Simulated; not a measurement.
## Ga8AsP7 (random zinc-blende alloy of GaAs and GaP): energy less the lowest against volume, fitted and tested on a withheld row

System: Ga8AsP7 (random zinc-blende alloy of GaAs and GaP), 32 Ga, 28 P and 4 As in the cell. Zinc-blende GaAs, 2 x 2 x 2 conventional cells, 28 of 32 As sites given to P at random (x = 0.875), lattice by Vegard's rule (a = 5.476 A); displaced by a Gaussian of 0.02 A. From the study “Random zinc-blende alloy of GaAs and GaP: a scan of the volume by script”.

Method: Kohn-Sham DFT, PBE, PAW set soft_1, plane waves. One k-point samples the zone, so gaps and level spacings can miss the band edges. With the ions carried along unrelaxed the modulus tends to lie above the relaxed one. Local and semilocal functionals put gaps too low. Spin–orbit coupling is left out, and it can shift gaps where As states form a band edge.

The atoms were relaxed once at the start and then carried along with the cell. A modulus read from these rows is that of clamped ions, which lies above the relaxed one where the sites aren't fixed by symmetry.

Computed values, one withheld:

| volume (Å³/atom) | energy less the lowest (meV/atom) |
| --- | --- |
| 19.707 | 31.72 |
| 20.323 | 10.78 |
| 20.939 | 0.75 |
| 21.555 | 0.00 |
| 22.17 | ? |
| 22.786 | 21.21 |
| 23.402 | 40.92 |

**Question.** Fit the rows given and predict the energy less the lowest at volume = 22.17 Å³/atom.

**Law.** Energy against volume follows the Birch–Murnaghan form, which is a polynomial in the Eulerian strain: third order, a cubic in t = (V/21.555)^(−2/3) − 1. In symbols, E = c0 + c1 t + c2 t² + c3 t³, with energy less the lowest in meV/atom.

**Fit.** Least squares on 6 rows gives c0 = 0.023647, c1 = -181.487, c2 = 11131 and c3 = 2872.55.

| volume (Å³/atom) | t | computed | fit | computed − fit |
| --- | --- | --- | --- | --- |
| 19.707 | 0.061577 | 31.72 | 31.725 | -0.005 |
| 20.323 | 0.040016 | 10.78 | 10.769 | 0.011 |
| 20.939 | 0.019518 | 0.75 | 0.743 | 0.007 |
| 21.555 | 0 | 0.00 | 0.024 | -0.024 |
| 22.786 | -0.036349 | 21.21 | 21.189 | 0.021 |
| 23.402 | -0.053334 | 40.92 | 40.930 | -0.010 |

The slope vanishes at t = 0.008127, so the minimum lies at V = 21.555 × (1 + t)^(−3/2) = 21.29 Å³/atom. There B = V d²E/dV² = (4/9)(1 + t)² (d²E/dt²) / V = 76.1 GPa.

**Prediction.** At volume = 22.17 Å³/atom, t = -0.01858, so the law predicts 7.220 meV/atom. The computed value is 7.24 meV/atom, 0.020 above the prediction. The row lies between fitted rows, so this is an interpolation. The miss is 1.4 times the rms residual of the fit, 0.015.

Measured cost of this study's runs, whether or not they are used above (single point, PBE, Ga8AsP7, 64 atoms, k-mesh 1×1×1, cutoff 420 eV): 7 runs, 17 to 19 s each, on 4 threads of Arm Neoverse V1, shared host.

[Hosts, paths, dates, database ids (printed as entryN), source tags and the programs' standing remarks are cut or masked in the printed files.]

[Scripts of this kind were picked in part by their result: those with far moves, changed bonds, near-zero gaps or large misses at database cells are mostly left out.]
